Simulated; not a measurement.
# Photoemission of amorphous Al2O3, part 3 of 6

How wide do site differences make the core lines of amorphous Al2O3?

DFT, r2SCAN, plane-wave PAW, default files, scalar-relativistic.

So far. Step 3 (Dynamics at 3500 K): Beyond half the shortest lattice vector, 3.4 Å, g(r) counts periodic images.

## 4. Dynamics at 1925 K

A short run with the thermostat set to 1925 K, starting from rest and too brief to equilibrate, lets it settle further; the cutoff and mesh are cut down, since only a plausible structure is wanted.

input.yaml reads:

```yaml
crystal:
  lattice:
    - [6.8943445962, 0.0, 0.0]
    - [0.0, 6.8943445962, 0.0]
    - [0.0, 0.0, 6.8943445962]
  atoms:
    - { symbol: Al, position: [0.9125110161, 0.7972102239, 0.4585029642] }
    - { symbol: Al, position: [0.2101690754, 0.2505746418, 0.2212616562] }
    - { symbol: Al, position: [1.1172030376, 0.8113448311, 0.1338528559] }
    - { symbol: Al, position: [0.4708455383, 1.0793241091, 0.8240817609] }
    - { symbol: Al, position: [0.8243401089, 0.2463034621, 0.5585224007] }
    - { symbol: Al, position: [0.3708758273, 0.4922566829, 0.891952299] }
    - { symbol: Al, position: [0.6772470058, 0.5590424271, 0.1876784707] }
    - { symbol: Al, position: [0.9250354858, 0.5520687146, 0.8602433779] }
    - { symbol: Al, position: [0.3611009827, 0.6397977771, 0.4914927545] }
    - { symbol: Al, position: [0.832676476, 0.1359247569, -0.0823777146] }
    - { symbol: Al, position: [0.6223387682, 0.8010403057, 0.8206896361] }
    - { symbol: Al, position: [0.5498008962, 0.0010886098, 0.353348212] }
    - { symbol: O, position: [0.8056720057, 0.0081110042, 0.4571915106] }
    - { symbol: O, position: [0.0295066352, 0.2655469284, 0.7496423575] }
    - { symbol: O, position: [0.1522226317, 0.7957313653, 0.4406457851] }
    - { symbol: O, position: [-0.0068706506, 0.3580308751, 0.3255819932] }
    - { symbol: O, position: [0.8920515885, 0.7353628839, 0.2008526876] }
    - { symbol: O, position: [0.4460968619, 0.4558112782, 0.6535799772] }
    - { symbol: O, position: [0.5201478722, 0.6841383206, 0.0007921548] }
    - { symbol: O, position: [0.8341321289, 0.6942309566, 0.6846729611] }
    - { symbol: O, position: [0.5874488992, 0.7260507062, 0.3823121507] }
    - { symbol: O, position: [0.6860406444, 0.1641418941, 0.7295727844] }
    - { symbol: O, position: [0.1539342284, 0.6260843557, -0.0386080907] }
    - { symbol: O, position: [0.8133308637, 0.4030782405, 0.3403326717] }
    - { symbol: O, position: [0.6442900249, 0.9752099038, 1.014643523] }
    - { symbol: O, position: [1.0612429607, 1.060057545, 0.0582001044] }
    - { symbol: O, position: [0.3290978763, 0.4265384862, 0.3418340698] }
    - { symbol: O, position: [0.4446789779, 0.8788548476, 0.6529127096] }
    - { symbol: O, position: [0.3678219173, 0.2541729215, -0.0328447139] }
    - { symbol: O, position: [0.792093939, 0.3771843257, 0.009838213] }
kpoints:
  mp_grid: { grid: [1, 1, 1] }
scf:
  occupations: { method: fermi_dirac, width: 0.1 }
  n_extra_bands: 21
hamiltonian:
  xc: r2scan
  pseudopotentials: { kind: paw }
output:
  forces: true
basis:
  ecutwfc: 320
md:
  timestep: 1.5
  n_steps: 120
  ensemble: nvt_langevin
  temperature: 1925
  seed: 0
```

On the command line:

```console
dft run input.yaml --threads 3 --pin off --max-ram 8192MiB --backend cpu --events-out ev --progress --plain --runs-dir out
```

Numbers of over 12 decimals in the logs are rounded to 6 here.

What it wrote:

```text
[...]
Crystal: 30 atoms, lattice volume = 327.702 Å³
Basis set: ecut = 320 eV, 4337 PW (Γ), exchange–correlation on 180×180×180 points (64 copies of the dense FFT grid, shifted against one another)
Bands: 93, of which v1, the nominal top of the filled ones, is band 72 counted from 1 (71 counted from 0)
Symmetry: 1 space group operations
k-points: 1
[...]
SCF iter   1: F=—  HF=-16739.651990 eV  |F-HF|=—  |Δ(HF+E_count)|=         —  Δρ=1.42e-2  dr2=4.06e-1  dr2_τ=2.00e0  ethr=1.77e-3  ⟨swp⟩=6.0  Hψ=406  notcnv=0  defer=4
[...]
SCF iter  10: F=-16740.754047 eV  HF=-16740.754047 eV  |F-HF|=2.03e-9  |Δ(HF+E_count)|=   1.59e-8  Δρ=1.86e-6  dr2=1.09e-8  dr2_τ=1.49e-9  ethr=2.08e-11  ⟨swp⟩=4.0  Hψ=296  notcnv=0
SCF 1 converged in 10 iterations: F = -16740.754047 eV  dr2 = 1.09e-8
[...]
md step     0: t =     0.00 fs  T =     0.0 K  F+E_penalty+E_count = -16740.75404652 eV  E_kin = 0.000000 eV  (10 SCF iters)
[...]
SCF iter   7: F=-16740.998536 eV  HF=-16740.998536 eV  |F-HF|=2.36e-10  |Δ(HF+E_count)|=   2.72e-9  Δρ=2.05e-6  dr2=1.14e-8  dr2_τ=1.38e-9  ethr=2.08e-11  ⟨swp⟩=4.0  Hψ=299  notcnv=0
SCF 2 converged in 7 iterations: F = -16740.998536 eV  dr2 = 1.14e-8
[...]
md step     1: t =     1.50 fs  T =   112.5 K  F+E_penalty+E_count = -16740.99853555 eV  E_kin = 0.436099 eV  (7 SCF iters)
[...]
SCF iter   8: F=-16741.649857 eV  HF=-16741.649857 eV  |F-HF|=1.71e-9  |Δ(HF+E_count)|=   2.03e-8  Δρ=1.77e-6  dr2=9.11e-9  dr2_τ=1.05e-9  ethr=2.08e-11  ⟨swp⟩=4.0  Hψ=295  notcnv=0
SCF 3 converged in 8 iterations: F = -16741.649857 eV  dr2 = 9.11e-9
md step     2: t =     3.00 fs  T =   307.2 K  F+E_penalty+E_count = -16741.64985673 eV  E_kin = 1.191293 eV  (8 SCF iters)
[... from here on, the SCF cycles and remarks between the steps are left out ...]
md step     3: t =     4.50 fs  T =   569.0 K  F+E_penalty+E_count = -16742.56092685 eV  E_kin = 2.206474 eV  (8 SCF iters)
md step     4: t =     6.00 fs  T =   822.5 K  F+E_penalty+E_count = -16743.58940745 eV  E_kin = 3.189516 eV  (9 SCF iters)
md step     5: t =     7.50 fs  T =  1098.7 K  F+E_penalty+E_count = -16744.59701502 eV  E_kin = 4.260350 eV  (7 SCF iters)
md step     6: t =     9.00 fs  T =  1437.4 K  F+E_penalty+E_count = -16745.49645400 eV  E_kin = 5.574057 eV  (7 SCF iters)
md step     7: t =    10.50 fs  T =  1701.5 K  F+E_penalty+E_count = -16746.20736768 eV  E_kin = 6.598063 eV  (7 SCF iters)
md step     8: t =    12.00 fs  T =  1751.8 K  F+E_penalty+E_count = -16746.67522591 eV  E_kin = 6.792958 eV  (7 SCF iters)
md step     9: t =    13.50 fs  T =  1806.9 K  F+E_penalty+E_count = -16746.91198639 eV  E_kin = 7.006684 eV  (7 SCF iters)
md step    10: t =    15.00 fs  T =  1878.9 K  F+E_penalty+E_count = -16746.95670991 eV  E_kin = 7.286148 eV  (10 SCF iters)
md step    11: t =    16.50 fs  T =  1827.5 K  F+E_penalty+E_count = -16746.85673795 eV  E_kin = 7.086545 eV  (7 SCF iters)
md step    12: t =    18.00 fs  T =  1682.4 K  F+E_penalty+E_count = -16746.70654187 eV  E_kin = 6.524177 eV  (8 SCF iters)
md step    13: t =    19.50 fs  T =  1556.4 K  F+E_penalty+E_count = -16746.58590142 eV  E_kin = 6.035425 eV  (8 SCF iters)
md step    14: t =    21.00 fs  T =  1544.1 K  F+E_penalty+E_count = -16746.46090234 eV  E_kin = 5.987724 eV  (8 SCF iters)
md step    15: t =    22.50 fs  T =  1431.3 K  F+E_penalty+E_count = -16746.26288512 eV  E_kin = 5.550448 eV  (8 SCF iters)
md step    16: t =    24.00 fs  T =  1421.1 K  F+E_penalty+E_count = -16746.01178488 eV  E_kin = 5.510624 eV  (8 SCF iters)
md step    17: t =    25.50 fs  T =  1465.4 K  F+E_penalty+E_count = -16745.71685205 eV  E_kin = 5.682418 eV  (7 SCF iters)
md step    18: t =    27.00 fs  T =  1438.1 K  F+E_penalty+E_count = -16745.41598224 eV  E_kin = 5.576573 eV  (7 SCF iters)
md step    19: t =    28.50 fs  T =  1400.5 K  F+E_penalty+E_count = -16745.19673353 eV  E_kin = 5.430919 eV  (7 SCF iters)
md step    20: t =    30.00 fs  T =  1388.4 K  F+E_penalty+E_count = -16745.14675026 eV  E_kin = 5.383780 eV  (9 SCF iters)
md step    21: t =    31.50 fs  T =  1416.2 K  F+E_penalty+E_count = -16745.29832607 eV  E_kin = 5.491829 eV  (7 SCF iters)
md step    22: t =    33.00 fs  T =  1477.8 K  F+E_penalty+E_count = -16745.57254845 eV  E_kin = 5.730694 eV  (7 SCF iters)
md step    23: t =    34.50 fs  T =  1495.1 K  F+E_penalty+E_count = -16745.86530577 eV  E_kin = 5.797790 eV  (7 SCF iters)
md step    24: t =    36.00 fs  T =  1618.4 K  F+E_penalty+E_count = -16746.09626256 eV  E_kin = 6.275921 eV  (8 SCF iters)
md step    25: t =    37.50 fs  T =  1735.3 K  F+E_penalty+E_count = -16746.24857515 eV  E_kin = 6.728966 eV  (8 SCF iters)
md step    26: t =    39.00 fs  T =  1820.8 K  F+E_penalty+E_count = -16746.36775213 eV  E_kin = 7.060721 eV  (7 SCF iters)
md step    27: t =    40.50 fs  T =  1898.1 K  F+E_penalty+E_count = -16746.39361490 eV  E_kin = 7.360411 eV  (8 SCF iters)
md step    28: t =    42.00 fs  T =  1952.2 K  F+E_penalty+E_count = -16746.23854753 eV  E_kin = 7.570279 eV  (8 SCF iters)
md step    29: t =    43.50 fs  T =  2028.5 K  F+E_penalty+E_count = -16745.91711540 eV  E_kin = 7.865997 eV  (8 SCF iters)
md step    30: t =    45.00 fs  T =  1863.2 K  F+E_penalty+E_count = -16745.48906257 eV  E_kin = 7.225100 eV  (11 SCF iters)
md step    31: t =    46.50 fs  T =  1709.7 K  F+E_penalty+E_count = -16745.04946202 eV  E_kin = 6.629841 eV  (8 SCF iters)
md step    32: t =    48.00 fs  T =  1593.1 K  F+E_penalty+E_count = -16744.67915852 eV  E_kin = 6.177568 eV  (9 SCF iters)
md step    33: t =    49.50 fs  T =  1564.8 K  F+E_penalty+E_count = -16744.43061251 eV  E_kin = 6.068034 eV  (7 SCF iters)
md step    34: t =    51.00 fs  T =  1517.6 K  F+E_penalty+E_count = -16744.31179904 eV  E_kin = 5.885050 eV  (7 SCF iters)
md step    35: t =    52.50 fs  T =  1517.3 K  F+E_penalty+E_count = -16744.27670835 eV  E_kin = 5.883787 eV  (7 SCF iters)
md step    36: t =    54.00 fs  T =  1493.7 K  F+E_penalty+E_count = -16744.30586888 eV  E_kin = 5.792404 eV  (8 SCF iters)
md step    37: t =    55.50 fs  T =  1417.5 K  F+E_penalty+E_count = -16744.40029244 eV  E_kin = 5.496944 eV  (8 SCF iters)
md step    38: t =    57.00 fs  T =  1428.7 K  F+E_penalty+E_count = -16744.60640175 eV  E_kin = 5.540176 eV  (8 SCF iters)
md step    39: t =    58.50 fs  T =  1451.1 K  F+E_penalty+E_count = -16744.92166301 eV  E_kin = 5.627061 eV  (8 SCF iters)
[...]
md step    52: t =    78.00 fs  T =  1960.2 K  F+E_penalty+E_count = -16745.24930018 eV  E_kin = 7.601184 eV  (7 SCF iters)
md step    53: t =    79.50 fs  T =  2030.1 K  F+E_penalty+E_count = -16745.54729726 eV  E_kin = 7.872266 eV  (7 SCF iters)
md step    54: t =    81.00 fs  T =  2136.6 K  F+E_penalty+E_count = -16746.00781872 eV  E_kin = 8.285496 eV  (6 SCF iters)
md step    55: t =    82.50 fs  T =  2342.9 K  F+E_penalty+E_count = -16746.53024822 eV  E_kin = 9.085105 eV  (8 SCF iters)
md step    56: t =    84.00 fs  T =  2435.3 K  F+E_penalty+E_count = -16747.00085552 eV  E_kin = 9.443444 eV  (8 SCF iters)
md step    57: t =    85.50 fs  T =  2469.8 K  F+E_penalty+E_count = -16747.23944554 eV  E_kin = 9.577341 eV  (8 SCF iters)
md step    58: t =    87.00 fs  T =  2511.2 K  F+E_penalty+E_count = -16747.14095310 eV  E_kin = 9.738078 eV  (8 SCF iters)
md step    59: t =    88.50 fs  T =  2377.5 K  F+E_penalty+E_count = -16746.69460668 eV  E_kin = 9.219563 eV  (7 SCF iters)
md step    60: t =    90.00 fs  T =  2108.6 K  F+E_penalty+E_count = -16745.99830652 eV  E_kin = 8.176743 eV  (10 SCF iters)
md step    61: t =    91.50 fs  T =  1906.3 K  F+E_penalty+E_count = -16745.31514043 eV  E_kin = 7.392203 eV  (8 SCF iters)
md step    62: t =    93.00 fs  T =  1858.5 K  F+E_penalty+E_count = -16744.86235282 eV  E_kin = 7.206944 eV  (7 SCF iters)
md step    63: t =    94.50 fs  T =  1820.2 K  F+E_penalty+E_count = -16744.67288175 eV  E_kin = 7.058372 eV  (8 SCF iters)
SCF iter   1: F=—  HF=-16744.727278 eV  |F-HF|=—  |Δ(HF+E_count)|=         —  Δρ=1.05e-3  dr2=2.67e-3  dr2_τ=1.13e-2  ethr=1.28e-5  ⟨swp⟩=4.0  Hψ=272  notcnv=0  defer=13
[...]
SCF iter   8: F=-16744.727304 eV  HF=-16744.727304 eV  |F-HF|=2.80e-9  |Δ(HF+E_count)|=   2.78e-9  Δρ=2.32e-6  dr2=1.18e-8  dr2_τ=1.91e-9  ethr=2.08e-11  ⟨swp⟩=4.0  Hψ=291  notcnv=0
SCF 65 converged in 8 iterations: F = -16744.727304 eV  dr2 = 1.18e-8
md step    64: t =    96.00 fs  T =  1825.2 K  F+E_penalty+E_count = -16744.72730350 eV  E_k
```

Elapsed: 8.2 min, on 3 threads of Intel Xeon at 2.80GHz (Skylake/Cascade Lake), shared host; peak memory 0.77 GiB.

Rows from the run:

```csv
time (fs),T (K),potential (meV/atom)
0.0,0,0.0
12.0,1752,-197.4
24.0,1421,-175.3
36.0,1618,-178.1
48.0,1593,-130.8
60.0,1704,-151.8
72.0,1797,-157.8
84.0,2435,-208.2
96.0,1825,-132.4
108.0,1813,-127.9
120.0,1641,-138.8
132.0,1921,-179.0
144.0,1607,-137.3
156.0,1804,-164.4
168.0,1844,-221.9
180.0,1811,-192.9
```

Mean square displacement at the end: Al 0.32 Å², O 0.48 Å².

Positions (Å) and forces (eV/Å) at 180.0 fs:

```xyz
30
Lattice="6.894 0.000 0.000 0.000 6.894 0.000 0.000 0.000 6.894" Properties=species:S:1:pos:R:3:forces:R:3 pbc="T T T"
Al    6.040    5.424    2.633    1.455   -1.394    1.116
Al    2.072    1.963    1.141    0.414   -2.318   -0.962
Al    7.791    5.506    0.644   -0.309    0.378   -0.017
Al    4.271    8.342    5.415   -4.204    0.055    0.228
Al    6.467    1.697    2.981   -4.143   -0.008    2.205
Al    2.634    3.846    5.830    1.975   -1.257   -0.990
Al    4.985    4.008    0.842    2.398   -4.182    2.804
Al    6.518    3.508    5.193    1.109   -0.095    1.339
Al    2.585    4.257    2.818   -0.579    0.726    1.359
Al    6.705    1.066   -0.814    0.537   -0.178    4.963
Al    4.429    5.716    5.356   -0.905   -0.927   -2.147
Al    3.722   -0.059    2.542    0.581    1.171    2.162
O     5.597    0.171    2.677   -1.011    2.043    0.782
O     0.508    1.731    4.756   -0.059    2.016   -3.317
O     1.186    5.276    2.374    0.556   -0.687   -0.059
O     0.803    2.304    2.187    2.095    1.904   -1.746
O     6.122    5.273    0.900   -0.164   -0.106   -0.156
O     2.991    4.750    4.431    0.186   -0.760    0.794
O     3.913    4.596   -0.190   -2.225    2.930   -3.691
O     6.068    4.996    4.334   -1.138    0.886    1.576
O     3.984    5.076    2.226    1.617    2.674   -0.434
O     5.088    2.706    4.711   -1.258   -0.984   -2.925
O     1.125    4.291   -0.622   -2.086    0.898    0.479
O     5.272    2.887    2.165    1.705   -0.341    0.824
O     5.207    7.054    6.227   -0.324    0.688   -1.331
O     7.833    7.232    0.449    0.608    1.529   -1.662
O     3.098    2.719    2.351   -0.198   -1.374   -0.950
O     3.246    7.256    4.376    3.057   -0.995   -0.679
O     2.940    2.241   -0.454   -0.150   -0.931    0.429
O     6.036    2.821   -0.122    0.458   -1.360    0.007
```

From the last frames. The pair distribution g(r) by r; read off at these points:

```csv
r (Å),O–O,O–Al,Al–Al
0.03,0,0,0
0.21,0,0,0
0.33,0,0,0
0.51,0,0,0
0.69,0,0,0
0.87,0,0,0
1.00,0,0,0
1.18,0,0,0
1.36,0,0,0
1.54,0,0,0
1.66,0,4.45,0
1.84,0,3.62,0
2.02,0,2.33,0
2.14,0,0.927,0
2.32,0.556,0.0464,0
2.50,2.50,0,0.239
2.68,0.926,0.417,0.833
2.81,2.25,0.159,1.24
2.99,1.50,0.449,3.03
3.05,2.08,0.323,2.35
3.17,1.40,0.673,2.39
3.29,0.463,1.55,1.39
3.47,0.554,1.14,1.31
3.65,0.826,1.24,0.732
3.83,1.20,1.70,0.563
3.95,1.00,1.84,0.481
4.13,0.899,1.13,0.747
4.31,0.663,0.726,0.847
4.49,0.892,1.03,1.41
4.61,1.22,0.904,1.44
4.80,1.02,1.09,1.40
```

Beyond half the shortest lattice vector, 3.4 Å, g(r) counts periodic images.

Numbers from this step:

```yaml
free_energy: -16746.5420 eV
energy_at_zero_smearing: -16746.4022 eV
smearing_term_ts: 0.2796 eV
fermi_energy: 6.524 eV
```

(Part 3 of 6 ends here.)

[Logs are printed without paths, hosts, clocks, repeated set-up lines and the standing remarks that a program may print on its own settings, such as how far it seeks lower states.]

[Hosts, paths, dates, database ids (printed as entryN), source tags and the programs' standing remarks are cut or masked in the printed files.]

[Maps of the electrostatic potential energy from the program leave out the sawtooth potential of an applied field or a dipole correction, so their vacuum need not be flat; work functions include it.]
